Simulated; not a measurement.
# SnGe2 (model cell, started as cuprite): phonons and vibrational spectra

Aim: the vibrations of SnGe2 (model cell, started as cuprite), their spectra, and whether the structure is stable.

Program: an electronic-structure code. Level of theory: DFT PBEsol, scalar-relativistic, plane waves, PAW. Results are calculated unless marked as measured.

The structure was built from a prototype and need not be the compound's stable phase.

**1. Set-up**

It takes space group Pn-3m (No. 224, cubic). The conventional cell has a = 6.300 Å, b = 6.300 Å, c = 6.300 Å, α = 90.00°, β = 90.00°, γ = 90.00°. Nearest to Sn lie 4 Ge at 2.73 Å. Ge has 2 Sn at 2.73 Å nearest. Farther neighbours are not listed.

**2. Relaxation**

Harmonic phonons are second derivatives at a point where the forces vanish, and they are wanted at zero stress, so atoms and cell are relaxed first.

File input.yaml:

```yaml
crystal:
  lattice:
    - [6.30005, 0.0, 0.0]
    - [0.0, 6.30005, 0.0]
    - [0.0, 0.0, 6.30005]
  atoms:
    - { symbol: Sn, position: [0.0, 0.0, 0.0] }
    - { symbol: Sn, position: [0.5, 0.5, 0.5] }
    - { symbol: Ge, position: [0.25, 0.25, 0.25] }
    - { symbol: Ge, position: [0.75, 0.75, 0.25] }
    - { symbol: Ge, position: [0.75, 0.25, 0.75] }
    - { symbol: Ge, position: [0.25, 0.75, 0.75] }
kpoints:
  mp_grid: { grid: [6, 6, 6] }
hamiltonian:
  xc: pbesol
scf:
  occupations: { method: gaussian, width: 0.1 }
output:
  forces: true
  stress: true
  eigenvalues: true
  write_density: true
  write_potential: true
  elf: true
  volumetric_format: npy
relax:
  adjacent_minimum: "off"
  f_tol: 0.005
  max_steps: 80
  cell: { stress_tol: 0.05 }
```

The run is started by

```console
$ dft run input.yaml --threads 8 --pin off --max-ram 14336MiB --backend cpu --events-out ev --progress --plain --runs-dir out
```

Numbers of over 12 decimals in the logs are rounded to 6 here.

What it wrote:

```text
Engine: dft, aarch64-unknown-linux-gnu
Pseudopotentials: kind: paw
Pseudopotential: Sn, paw, valence charge 14, recommended cutoff 420 eV (normal), Sn.paw
Pseudopotential: Ge, paw, valence charge 14, recommended cutoff 420 eV (normal), Ge.paw
Functional definition: PBEsol
  exchange = pbesol_x
  correlation = pbesol_c
Crystal: 6 atoms, lattice volume = 250.053 Å³
Basis set: ecut = 420 eV, 4945 PW (Γ), exchange–correlation on 90×90×90 points (8 copies of the dense FFT grid, shifted against one another)
Bands: 51, of which v1, the nominal top of the filled ones, is band 42 counted from 1 (41 counted from 0)
Symmetry: 48 space group operations
Space group: Pn-3m (ITA 224), of the structure as read, at distance tolerance 6.3e-5 Å
k-points: 20 of 216
Non-local potential: Sn, projectors of the file, l = 0: 2, l = 1: 2, l = 2: 2, l = 3: 2
Non-local potential: Ge, projectors of the file, l = 0: 2, l = 1: 2, l = 2: 3, l = 3: 1
PAW form: soft (Blöchl's): semilocal exchange-correlation on the pseudo side does not see the compensation charge
PAW frozen core: Sn, regenerated for the run's functional, and the local potential with it (the file was generated under x = pbe(κ = 0.804, μ = 0.219515), c = pbe(β = 0.066725))
PAW frozen core: Ge, regenerated for the run's functional, and the local potential with it (the file was generated under x = pbe(κ = 0.804, μ = 0.219515), c = pbe(β = 0.066725))
PAW one-centre angular grid: Sn, 590 points (default); XC on 64 Gauss nodes
PAW one-centre angular grid: Ge, 590 points (default); XC on 64 Gauss nodes
Initial density: superposition of atomic densities (neutral atoms: chi_scale 0, normalization atom), corrected by the library's trained network
Initial wavefunctions: pseudopotential atomic-orbital guess
Functional: x = pbesol(κ = 0.804, μ = 0.123457), c = pbesol(β = 0.046)
SCF iter   1: F=—  HF=-28906.116354 eV  |F-HF|=—  |Δ(HF+E_count)|=         —  Δρ=2.90e-3  dr2=2.77e-2  ethr=1.77e-3  ⟨swp⟩=7.3  Hψ=3874  notcnv=0
preconditioner: auto → LDOS  [metal: Δε(μ)=0.058 eV  Ē_g=6.320 eV  σ=0.100 eV  W_gap=0.30  n_scr=56 (ndim 8)  ℏωp=11.5 eV  f_vac=0.072  D(μ)=4.56/eV (n_scr^D=26)  β→1.0]
SCF iter   2: F=—  HF=-28906.107860 eV  |F-HF|=—  |Δ(HF+E_count)|=   8.49e-3  Δρ=4.69e-4  dr2=6.55e-4  ethr=3.29e-5  ⟨swp⟩=2.0  Hψ=1396  notcnv=0
SCF iter   3: F=—  HF=-28906.107982 eV  |F-HF|=—  |Δ(HF+E_count)|=   1.22e-4  Δρ=1.61e-4  dr2=5.96e-5  ethr=7.80e-7  ⟨swp⟩=2.0  Hψ=1831  notcnv=0
SCF iter   4: F=—  HF=-28906.107969 eV  |F-HF|=—  |Δ(HF+E_count)|=   1.29e-5  Δρ=9.47e-5  dr2=2.15e-5  ethr=7.10e-8  ⟨swp⟩=2.0  Hψ=1827  notcnv=0
SCF iter   5: F=—  HF=-28906.107957 eV  |F-HF|=—  |Δ(HF+E_count)|=   1.27e-5  Δρ=4.24e-5  dr2=4.69e-6  ethr=2.55e-8  ⟨swp⟩=2.0  Hψ=1826  notcnv=0
SCF iter   6: F=—  HF=-28906.107955 eV  |F-HF|=—  |Δ(HF+E_count)|=   1.26e-6  Δρ=1.25e-5  dr2=6.29e-7  ethr=5.58e-9  ⟨swp⟩=2.0  Hψ=1426  notcnv=0
SCF iter   7: F=-28906.107955 eV  HF=-28906.107955 eV  |F-HF|=1.38e-8  |Δ(HF+E_count)|=   2.32e-7  Δρ=2.46e-6  dr2=2.24e-8  ethr=1.19e-10  ⟨swp⟩=15.7  Hψ=7619  notcnv=0
SCF 1 converged in 7 iterations: F = -28906.107955 eV  dr2 = 2.24e-8
  greatest PAW one-centre occupation: 0.998 electrons in one spin orbital (limit 2), on the Ge atom at site 3 (counted from 0), in its partial waves of l = 2
relax step   1: F+E_penalty+E_count = -28906.10795510 eV  Δ(F+E_penalty+E_count) = +0.000e0 eV  max|allowed force component| = 6.939e-18 eV/Å  Δτ_max = 0.0000 Å  P = -3.179 GPa  Ω = 250.053 Å³  (7 SCF iters, dr2 threshold 1.00e-7 eV, accepted)
Crystal: 6 atoms, lattice volume = 217.877 Å³
Basis set: ecut = 420 eV, 4337 PW (Γ), exchange–correlation on 90×90×90 points (8 copies of the dense FFT grid, shifted against one another)
Initial density: handed on by an earlier stage of this run
Initial wavefunctions: those handed on with the density
iter 1 solved again at ethr=1.94e-5 eV; its pass at ethr=3.10e-3 eV (dr2=1.63e-2 eV) is discarded
SCF iter   1: F=—  HF=-28906.542588 eV  |F-HF|=—  |Δ(HF+E_count)|=         —  Δρ=3.03e-3  dr2=1.89e-2  ethr=1.94e-5  ⟨swp⟩=2.6  Hψ=5431  notcnv=0
preconditioner: auto → LDOS  [metal: Δε(μ)=0.013 eV  Ē_g=6.757 eV  σ=0.100 eV  W_gap=0.08  n_scr=32 (ndim 8)  ℏωp=12.3 eV  f_vac=0.011  D(μ)=5.47/eV (n_scr^D=32)  β→1.0]
SCF iter   2: F=—  HF=-28906.539808 eV  |F-HF|=—  |Δ(HF+E_count)|=   2.78e-3  Δρ=8.43e-4  dr2=1.47e-3  ethr=1.94e-5  ⟨swp⟩=2.0  Hψ=1491  notcnv=0
SCF iter   3: F=—  HF=-28906.539604 eV  |F-HF|=—  |Δ(HF+E_count)|=   2.04e-4  Δρ=4.63e-4  dr2=3.93e-4  ethr=1.75e-6  ⟨swp⟩=2.0  Hψ=1860  notcnv=0
SCF iter   4: F=—  HF=-28906.539296 eV  |F-HF|=—  |Δ(HF+E_count)|=   3.08e-4  Δρ=1.34e-4  dr2=7.02e-5  ethr=4.67e-7  ⟨swp⟩=2.0  Hψ=1842  notcnv=0
SCF iter   5: F=—  HF=-28906.539277 eV  |F-HF|=—  |Δ(HF+E_count)|=   1.91e-5  Δρ=6.30e-5  dr2=6.80e-6  ethr=8.35e-8  ⟨swp⟩=3.0  Hψ=2144  notcnv=0
SCF iter   6: F=-28906.539274 eV  HF=-28906.539274 eV  |F-HF|=4.59e-8  |Δ(HF+E_count)|=   3.09e-6  Δρ=1.16e-5  dr2=4.69e-7  ethr=7.14e-10  ⟨swp⟩=10.8  Hψ=7788  notcnv=0
SCF 2 converged in 6 iterations: F = -28906.539274 eV  dr2 = 4.69e-7
  greatest PAW one-centre occupation: 0.998 electrons in one spin orbital (limit 2), on the Ge atom at site 2 (counted from 0), in its partial waves of l = 2
relax step   2: F+E_penalty+E_count = -28906.53927356 eV  Δ(F+E_penalty+E_count) = -4.313e-1 eV  max|allowed force component| = 4.703e-17 eV/Å  Δτ_max = 0.0000 Å  P = -0.847 GPa  Ω = 217.877 Å³  energy of the carried Pulay correction = +3.040e-3 eV  (6 SCF iters, dr2 threshold 6.00e-7 eV, accepted)
Crystal: 6 atoms, lattice volume = 208.159 Å³
Basis set: ecut = 420 eV, 4067 PW (Γ), exchange–correlation on 90×90×90 points (8 copies of the dense FFT grid, shifted against one another)
iter 1 solved again at ethr=3.33e-6 eV; its pass at ethr=3.10e-3 eV (dr2=2.80e-3 eV) is discarded
SCF iter   1: F=—  HF=-28906.559952 eV  |F-HF|=—  |Δ(HF+E_count)|=         —  Δρ=1.30e-3  dr2=3.25e-3  ethr=3.33e-6  ⟨swp⟩=3.2  Hψ=5376  notcnv=0
preconditioner: auto → Kerker (q_TF=auto, 2.345 Å⁻¹)  [metal: Δε(μ)=0.064 eV  Ē_g=6.901 eV  σ=0.100 eV  W_gap=0.32  n_scr=32 (ndim 8)  ℏωp=12.6 eV  f_vac=0.010  D(μ)=5.10/eV (n_scr^D=26)]
SCF iter   2: F=—  HF=-28906.559592 eV  |F-HF|=—  |Δ(HF+E_count)|=   3.60e-4  Δρ=8.24e-4  dr2=1.32e-3  ethr=3.33e-6  ⟨swp⟩=1.0  Hψ=1020  notcnv=0
SCF iter   3: F=—  HF=-28906.559354 eV  |F-HF|=—  |Δ(HF+E_count)|=   2.38e-4  Δρ=1.33e-4  dr2=4.71e-5  ethr=1.57e-6  ⟨swp⟩=2.0  Hψ=1223  notcnv=0
SCF iter   4: F=—  HF=-28906.559325 eV  |F-HF|=—  |Δ(HF+E_count)|=   2.88e-5  Δρ=6.81e-5  dr2=1.68e-5  ethr=5.60e-8  ⟨swp⟩=2.0  Hψ=1764  notcnv=0
SCF iter   5: F=—  HF=-28906.559329 eV  |F-HF|=—  |Δ(HF+E_count)|=   3.30e-6  Δρ=3.45e-5  dr2=4.64e-6  ethr=2.00e-8  ⟨swp⟩=2.0  Hψ=1859  notcnv=0
SCF iter   6: F=-28906.559330 eV  HF=-28906.559329 eV  |F-HF|=3.22e-7  |Δ(HF+E_count)|=   6.65e-7  Δρ=1.32e-5  dr2=5.94e-7  ethr=7.14e-10  ⟨swp⟩=9.6  Hψ=7323  notcnv=0
SCF 3 converged in 6 iterations: F = -28906.559330 eV  dr2 = 5.94e-7
relax step   3: F+E_penalty+E_count = -28906.55932962 eV  Δ(F+E_penalty+E_count) = -2.006e-2 eV  max|allowed force component| = 6.939e-18 eV/Å  Δτ_max = 0.0000 Å  P = +0.276 GPa  Ω = 208.159 Å³  energy of the carried Pulay correction = +4.043e-3 eV  (6 SCF iters, dr2 threshold 6.00e-7 eV, accepted)
[...]
relax step   4: F+E_penalty+E_count = -28906.56088978 eV  Δ(F+E_penalty+E_count) = -1.560e-3 eV  max|allowed force component| = 1.272e-17 eV/Å  Δτ_max = 0.0000 Å  P = -0.022 GPa  Ω = 210.467 Å³  energy of the carried Pulay correction = +3.801e-3 eV  (5 SCF iters, dr2 threshold 1.91e-7 eV, accepted)
Basis set: ecut = 420 eV, 4067 PW (Γ), exchange–correlation on 80×80×80 points (8 copies of the dense FFT grid, shifted against one another)
Initial wavefunctions: pseudopotential atomic-orbital guess (no wavefunctions were taken with the density)
iter 1 solved again at ethr=6.27e-7 eV; its pass at ethr=3.10e-3 eV (dr2=5.27e-4 eV) is discarded
SCF iter   1: F=—  HF=-28906.556321 eV  |F-HF|=—  |Δ(HF+E_count)|=         —  Δρ=9.64e-5  dr2=3.34e-6  ethr=6.27e-7  ⟨swp⟩=3.0  Hψ=6161  notcnv=0
preconditioner: auto → LDOS  [metal: Δε(μ)=0.072 eV  Ē_g=6.859 eV  σ=0.100 eV  W_gap=0.36  n_scr=32 (ndim 8)  ℏωp=12.5 eV  f_vac=0.014  D(μ)=5.13/eV (n_scr^D=26)  β→1.0]
SCF iter   2: F=—  HF=-28906.556433 eV  |F-HF|=—  |Δ(HF+E_count)|=   1.13e-4  Δρ=7.81e-5  dr2=6.60e-6  ethr=3.98e-9  ⟨swp⟩=2.0  Hψ=1866  notcnv=0
SCF iter   3: F=—  HF=-28906.556423 eV  |F-HF|=—  |Δ(HF+E_count)|=   1.04e-5  Δρ=1.60e-5  dr2=2.95e-7  ethr=3.98e-9  ⟨swp⟩=2.0  Hψ=1862  notcnv=0
SCF iter   4: F=—  HF=-28906.556422 eV  |F-HF|=—  |Δ(HF+E_count)|=   7.02e-7  Δρ=2.87e-6  dr2=1.01e-8  ethr=3.51e-10  ⟨swp⟩=2.0  Hψ=1860  notcnv=0
SCF iter   5: F=—  HF=-28906.556422 eV  |F-HF|=—  |Δ(HF+E_count)|=   1.56e-8  Δρ=5.59e-7  dr2=5.83e-10  ethr=1.20e-11  ⟨swp⟩=2.0  Hψ=1859  notcnv=0
SCF iter   6: F=—  HF=-28906.556422 eV  |F-HF|=—  |Δ(HF+E_count)|=  2.36e-10  Δρ=1.67e-7  dr2=1.11e-10  ethr=1.00e-12  ⟨swp⟩=2.7  Hψ=1736  notcnv=0
SCF iter   7: F=-28906.556422 eV  HF=-28906.556422 eV  |F-HF|=7.28e-12  |Δ(HF+E_count)|=  1.09e-11  Δρ=1.85e-8  dr2=1.12e-12  ethr=1.00e-12  ⟨swp⟩=7.5  Hψ=4513  notcnv=0
SCF 5 converged in 7 iterations: F = -28906.556422 eV  dr2 = 1.12e-12
relax step   5: F+E_penalty+E_count = -28906.55642215 eV  Δ(F+E_penalty+E_count) = +4.468e-3 eV  max|allowed force component| = 1.176e-17 eV/Å  Δτ_max = 0.0000 Å  P = -0.020 GPa  Ω = 210.467 Å³  stress off target by 2.02e-2 GPa  SCF on the basis re-selected at this cell (its energy is not comparable with the rows above)  (7 SCF iters)
basis re-selected at this cell: Δ(F+E_penalty+E_count) = +4.468e-3 eV, ΔP = +0.002 GPa vs the last step (what re-selecting the basis moved, of the pressure what is left beyond the Pulay correction that the steps carried, after the strain that the cell walked since its last selection, with what the two solves' SCF thresholds leave and, on support functions, any second-order correction that the steps lacked; it is no measure of the basis error at this ecutwfc). The dense FFT grid was sized anew with the basis: this SCF ran on 40×40×40 points, the steps before it on 45×45×45, so part of this shift can come from that change (see relax.cell in the input reference). [rest of the remark cut]
SCF converged after 7 iterations
Free energy (F): -28906.556422 eV
Harris-Foulkes:  -28906.556422 eV  (|F-HF|=7.28e-12)
Internal energy: -28906.530763 eV  (E = F + TS)
E sigma→0 (E₀):  -28906.543593 eV
Entropy (-TS):   -0.025659 eV (-4.277 meV/atom)
Fermi energy:    4.920784 eV
--- Per-component energies (eV) ---
  E_band       = -1124.993554
  E_kinetic    = 809.096505
  E_local      = -13646.326634  (includes V_loc(G=0)·N_el)
  E_nonlocal   = 1605.738786
  E_hartree    = 6242.594502
  E_xc         = -1050.686554
  E_vxc        = -442.030209  (∫ρ·V_xc dr)
  E_paw        = -16032.666737  (= ΣΔE_a)
  E_vpaw       = -1936.662323  (= ΣTr[D̂ρ^β])
  E_aug_tail   = 0.001232  (compensation charges beyond the density's cutoff)
  E_ewald      = -6838.523287
  E_core_change = 4.241424  (= ΣΔE_core)
  E_smearing   = -0.025659  (= −TS)
  E_closure    = 0.000000  (closes the sum)
  Σ components = -28906.556422   (vs F -28906.556422, Δ=0.00e0)
--- Forces (eV/Å), atoms counted from 1 ---
  atom   1  Sn     0.00000000    -0.00000000     0.00000000
  atom   2  Sn    -0.00000000     0.00000000    -0.00000000
  atom   3  Ge    -0.00000000    -0.00000000     0.00000000
  atom   4  Ge    -0.00000000    -0.00000000    -0.00000000
  atom   5  Ge     0.00000000    -0.00000000     0.00000000
  atom   6  Ge    -0.00000000    -0.00000000     0.00000000
  max |Σ_I F_I| component: 2.31e-18 eV/Å
--- Stress (GPa, compression-positive) ---
       -0.020225       0.000000      -0.000000
        0.000000      -0.020225      -0.000000
       -0.000000      -0.000000      -0.020225
  P = ⅓ Tr σ = -0.0202 GPa (-0.202 kbar)
--- Band table (eV; the first three rows and the last of 20) ---
  k-point 0: bands = [... 38 lower, 2.4211, 3.2847, 3.2847, 5.6244, 5.6244, 5.6244, 6.4714, 6.4714, ... 5 higher]
  k-point 1: bands = [... 38 lower, 3.3839, 3.4240, 3.4862, 5.3375, 5.3457, 5.3457, 6.3291, 6.3291, ... 5 higher]
  k-point 2: bands = [... 38 lower, 3.6766, 3.8039, 4.3886, 4.7410, 5.1806, 5.1806, 5.8711, 5.9023, ... 5 higher]
  k-point 19: bands = [... 38 lower, 2.9685, 4.7549, 4.7549, 4.7549, 6.4180, 6.4180, 6.6697, 6.6697, ... 5 higher]
--- Relaxed structure (4 steps of the walk, 4 accepted, 1 SCFs on fresh bases) ---
  F+E_penalty+E_count = -28906.55642215 eV   max|allowed force component| = 1.176e-17 eV/Å   (the final SCF, on the basis selected at the relaxed cell)
  cell:  # Å, volume = 210.4672 Å³
    - [5.948326, 0, 0]
    - [0, 5.948326, 0.0]
    - [0, 0.0, 5.948326]
  atoms:
    - { symbol: Sn, position: [0, 0, 0] }
    - { symbol: Sn, position: [0.5, 0.5, 0.5] }
    - { symbol: Ge, position: [0.25, 0.25, 0.25] }
    - { symbol: Ge, position: [0.75, 0.75, 0.25] }
    - { symbol: Ge, position: [0.75, 0.25, 0.75] }
    - { symbol: Ge, position: [0.25, 0.75, 0.75] }
```

The job ended after 24 s (8 threads of Arm Neoverse N1, shared host; peak memory 1 GiB).

Relaxation path:

```
step  energy less that of the first step (eV)  largest force component (eV/Å)  pressure (GPa)  volume (Å³)
   1                                   0.0000                          0.0000           -3.18       250.05
   2                                  -0.4313                          0.0000           -0.85       217.88
   3                                  -0.4514                          0.0000            0.28       208.16
   4                                  -0.4529                          0.0000           -0.02       210.47
  5*                                  -0.4485                          0.0000           -0.02       210.47
```

Relaxation steps marked * repeat the geometry before them on a plane-wave basis chosen anew for their cell, so energy and pressure can jump there.

Forces are held to the 48 operations that the run works with; a distortion that breaks them can't arise in this run.

```
conventional cell, symmetrised  before  after   change
                         a (Å)   6.300  5.948   -5.6 %
                         b (Å)   6.300  5.948   -5.6 %
                         c (Å)   6.300  5.948   -5.6 %
              volume (Å³/atom)   41.68  35.08  -15.8 %
```

The relaxed structure:

```xyz
6
Lattice="5.9483 0.0000 0.0000 0.0000 5.9483 0.0000 0.0000 0.0000 5.9483" Properties=species:S:1:pos:R:3 pbc="T T T"
Sn    0.0000    0.0000    0.0000
Sn    2.9742    2.9742    2.9742
Ge    1.4871    1.4871    1.4871
Ge    4.4612    4.4612    1.4871
Ge    4.4612    1.4871    4.4612
Ge    1.4871    4.4612    4.4612
```

This step gave:

- pressure: -0.02023 GPa
- volume per atom: 35.08 Å³
- gap on the k-mesh: 0 eV

Valence density in the ac plane at fractional y = 0.250, with atoms of Ge within 0.2 Å of it. It is the smooth field of the valence electrons, not physical close to the nuclei.

Ten steps, logarithmic in the rise over the least value, from '_' (0 e/Å³) to '@' (31 e/Å³), each cell a mean:
```
________________________....____
____________________..::::::..__
__________________..::++**==::..
__________________..==%%@@**::..
__________________..--##%%++::__
__________________..::--==::..__
____________________........____
________________________________
________....____________________
____..::::::..__________________
__..::++**==::..________________
__..==%%@@**::..________________
__..--##%%++::__________________
__..::--==::..__________________
____........____________________
________________________________
```
Columns run along a (5.9 Å), rows up along c (5.9 Å). Atoms in or near the plane, at fractional coordinates: Ge at (0.25, 0.25), Ge at (0.75, 0.75).

Electrostatic potential energy in the ac plane at fractional y = 0.250, with atoms of Ge within 0.2 Å of it. With pseudopotentials it is smooth inside the atoms' cores, unlike the true potential.

Ten even steps from '0' (-34 eV) to '9' (9 eV), each cell a mean:
```
9999999999988889
9999999998754688
9999999997410268
9999999997200048
9999999997300158
9999999998532479
9999999998877789
9999999999999999
9998888999999999
9875468899999999
9741026899999999
9720004899999999
9730015899999999
9853247999999999
9887778999999999
9999999999999999
```
Columns run along a (5.9 Å; values clipped at the 3rd and 97th percentile), rows up along c (5.9 Å). Atoms in or near the plane, at fractional coordinates: Ge at (0.25, 0.25), Ge at (0.75, 0.75).

ELF in the ac plane at fractional y = 0.250, with atoms of Ge within 0.2 Å of it. It is the smooth field of the valence electrons, not physical close to the nuclei.

Values, 16 rows by 16 columns, each cell a mean:
```
0.33 0.30 0.28 0.26 0.24 0.20 0.15 0.13 0.21 0.38 0.49 0.50 0.51 0.52 0.48 0.39
0.34 0.26 0.19 0.14 0.10 0.08 0.08 0.15 0.34 0.50 0.46 0.42 0.42 0.48 0.54 0.48
0.36 0.21 0.13 0.07 0.05 0.05 0.08 0.20 0.44 0.48 0.38 0.20 0.15 0.31 0.48 0.52
0.36 0.17 0.08 0.05 0.04 0.05 0.10 0.24 0.47 0.47 0.31 0.07 0.07 0.15 0.42 0.51
0.34 0.14 0.06 0.04 0.05 0.07 0.14 0.26 0.47 0.50 0.36 0.12 0.07 0.20 0.42 0.50
0.28 0.11 0.07 0.06 0.08 0.13 0.19 0.28 0.43 0.54 0.47 0.36 0.31 0.38 0.46 0.49
0.18 0.11 0.11 0.14 0.17 0.21 0.26 0.30 0.37 0.49 0.54 0.50 0.47 0.48 0.50 0.38
0.14 0.18 0.28 0.34 0.36 0.36 0.34 0.33 0.34 0.37 0.43 0.47 0.47 0.44 0.34 0.21
0.21 0.38 0.49 0.50 0.51 0.52 0.48 0.39 0.33 0.30 0.28 0.26 0.24 0.20 0.15 0.13
0.34 0.50 0.46 0.42 0.42 0.48 0.54 0.48 0.34 0.26 0.19 0.14 0.10 0.08 0.08 0.15
0.44 0.48 0.38 0.20 0.15 0.31 0.48 0.52 0.36 0.21 0.13 0.07 0.05 0.05 0.08 0.20
0.47 0.47 0.31 0.07 0.07 0.15 0.42 0.51 0.36 0.17 0.08 0.05 0.04 0.05 0.10 0.24
0.47 0.50 0.36 0.12 0.07 0.20 0.42 0.50 0.34 0.14 0.06 0.04 0.05 0.07 0.14 0.26
0.43 0.54 0.47 0.36 0.31 0.38 0.46 0.49 0.28 0.11 0.07 0.06 0.08 0.13 0.19 0.28
0.37 0.49 0.54 0.50 0.47 0.48 0.50 0.38 0.18 0.11 0.11 0.14 0.17 0.21 0.26 0.30
0.34 0.37 0.43 0.47 0.47 0.44 0.34 0.21 0.14 0.18 0.28 0.34 0.36 0.36 0.34 0.33
```
Columns run along a (5.9 Å), rows up along c (5.9 Å). Atoms in or near the plane, at fractional coordinates: Ge at (0.25, 0.25), Ge at (0.75, 0.75).

In this step the volume went from 41.68 to 35.08 Å³/atom.

**3. Relaxation**

The relaxation is repeated from its end on the same settings, as a check that it has come to rest.

input.yaml, the sections that differ from step 2:

```yaml
crystal:
  lattice:
    - [5.9483263986, 0.0, 0.0]
    - [0.0, 5.9483263986, 0.0]
    - [0.0, 0.0, 5.9483263986]
  atoms:
    - { symbol: Sn, position: [0.0, 0.0, 0.0] }
    - { symbol: Sn, position: [0.5, 0.5, 0.5] }
    - { symbol: Ge, position: [0.25, 0.25, 0.25] }
    - { symbol: Ge, position: [0.75, 0.75, 0.25] }
    - { symbol: Ge, position: [0.75, 0.25, 0.75] }
    - { symbol: Ge, position: [0.25, 0.75, 0.75] }
output:
  forces: true
  stress: true
  eigenvalues: true
# kpoints, hamiltonian, scf, relax: as in step 2
```

What it wrote:

```text
[...]
Crystal: 6 atoms, lattice volume = 210.467 Å³
Basis set: ecut = 420 eV, 4067 PW (Γ), exchange–correlation on 80×80×80 points (8 copies of the dense FFT grid, shifted against one another)
Bands: 51, of which v1, the nominal top of the filled ones, is band 42 counted from 1 (41 counted from 0)
Symmetry: 48 space group operations
[...]
k-points: 20 of 216
[...]
cell:  # Å, volume = 210.4672 Å³
    - [5.9483263986, 0.0, 0.0]
    - [0.0, 5.9483263986, 0.0]
    - [0.0, 0.0, 5.9483263986]
  atoms:
    - { symbol: Sn, position: [0.0, 0.0, 0.0] }
    - { symbol: Sn, position: [0.5, 0.5, 0.5] }
    - { symbol: Ge, position: [0.25, 0.25, 0.25] }
    - { symbol: Ge, position: [0.750000, 0.750000, 0.25] }
    - { symbol: Ge, position: [0.750000, 0.25, 0.750000] }
    - { symbol: Ge, position: [0.25, 0.750000, 0.750000] }
[key lines of the parts left out:]
SCF converged after 6 iterations
Free energy (F): -28906.556422 eV
Fermi energy:    4.920784 eV
P = ⅓ Tr σ = -0.0202 GPa (-0.202 kbar)
```

It took 8.6 s on 8 threads; peak memory 0.88 GiB.

Little changed from the start: no atom moved by 0.005 Å and no cell edge by 0.1 %.

This step gave:

| Quantity | Value |
| --- | --- |
| pressure | -0.02022 GPa |

In this step the volume went from 35.08 to 35.08 Å³/atom.

(Continued in part 2 of 2.)

[Logs are printed without paths, hosts, clocks, repeated set-up lines and the standing remarks that a program may print on its own settings, such as how far it seeks lower states.]

[Hosts, paths, dates, database ids (printed as entryN), source tags and the programs' standing remarks are cut or masked in the printed files.]
